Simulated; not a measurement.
Computed results, one entry a study.

## Al(111)/SiC(10-10) interface (233 atoms): geometry optimisation

The cell holds 233 atoms: 105 Al, 64 Si and 64 C. Its edges and angles: a = 15.930 Å, b = 15.930 Å, c = 12.819 Å, α = 90.0°, β = 90.0°, γ = 78.3°. It derives from Al and SiC. fcc Al(111), 3 repeat layers, 35 surface cells, strained -0.09 and -0.09 %; wurtzite SiC(10-10), 2 layers, 16 cells, +0.09 and +0.09 %; outer planes 2.31 A apart and 2.28 A at the second interface of the periodic stack, displaced by a Gaussian of 0.02 A; then relaxed. Regions: Al, 105 atoms (105 Al); SiC, 128 atoms (64 Si and 64 C). The structure's axis is c.

* method: Kohn-Sham DFT, PBEsol, PAW (set soft_2), plane waves
* program: unnamed code
* settings of one run: cutoff 420 eV, 1×1×1 k-mesh, Fermi-Dirac occupations, smearing width 0.025 eV, threads 4, repeats 1×1×1
* cost: 3 runs, 37 min in all on 4 threads of Arm Neoverse V2, shared host (the runs of this entry)
* notes: One k-point samples the zone, so gaps and level spacings can miss the band edges. 5 levels are partly filled, by over 2 % (at Γ alone): at this level the cell shows no clear gap. Levels of broken or missing bonds inside a gap of the host would look the same. The host structure and its lattice constant were typed by rule, without a check against the phase diagram. The electron count is odd and the run has no spin polarisation, so levels at the top are partly filled by construction. Only the Γ point is sampled, in a cell whose shortest periodic width is 13 Å, which is coarse for a cell with partly filled levels.
* energy change in the relaxation: -64.33 meV/atom
* r.m.s. displacement: 0.453 Å
* largest displacement: 1.488 Å
* free energy per atom: -474.7553 eV/atom
* density: 2.814 g/cm³
* pressure: 0.956 GPa
* r.m.s. force component: 0.00569 eV/Å
* wall time of the 3 DFT runs: 37 min

Relaxation lowers the energy by 64.3 meV/atom and moves atoms by 0.45 Å r.m.s.; the r.m.s. force component goes from 0.54 to 0.0057 eV/Å, the pressure goes from -2.7 to 0.96 GPa. From the first step to the last the energy fell by 14.988 eV, and the largest move was 1.49 Å (Al72).

[Hosts, paths, dates, database ids (printed as entryN), source tags and the programs' standing remarks are cut or masked in the printed files.]
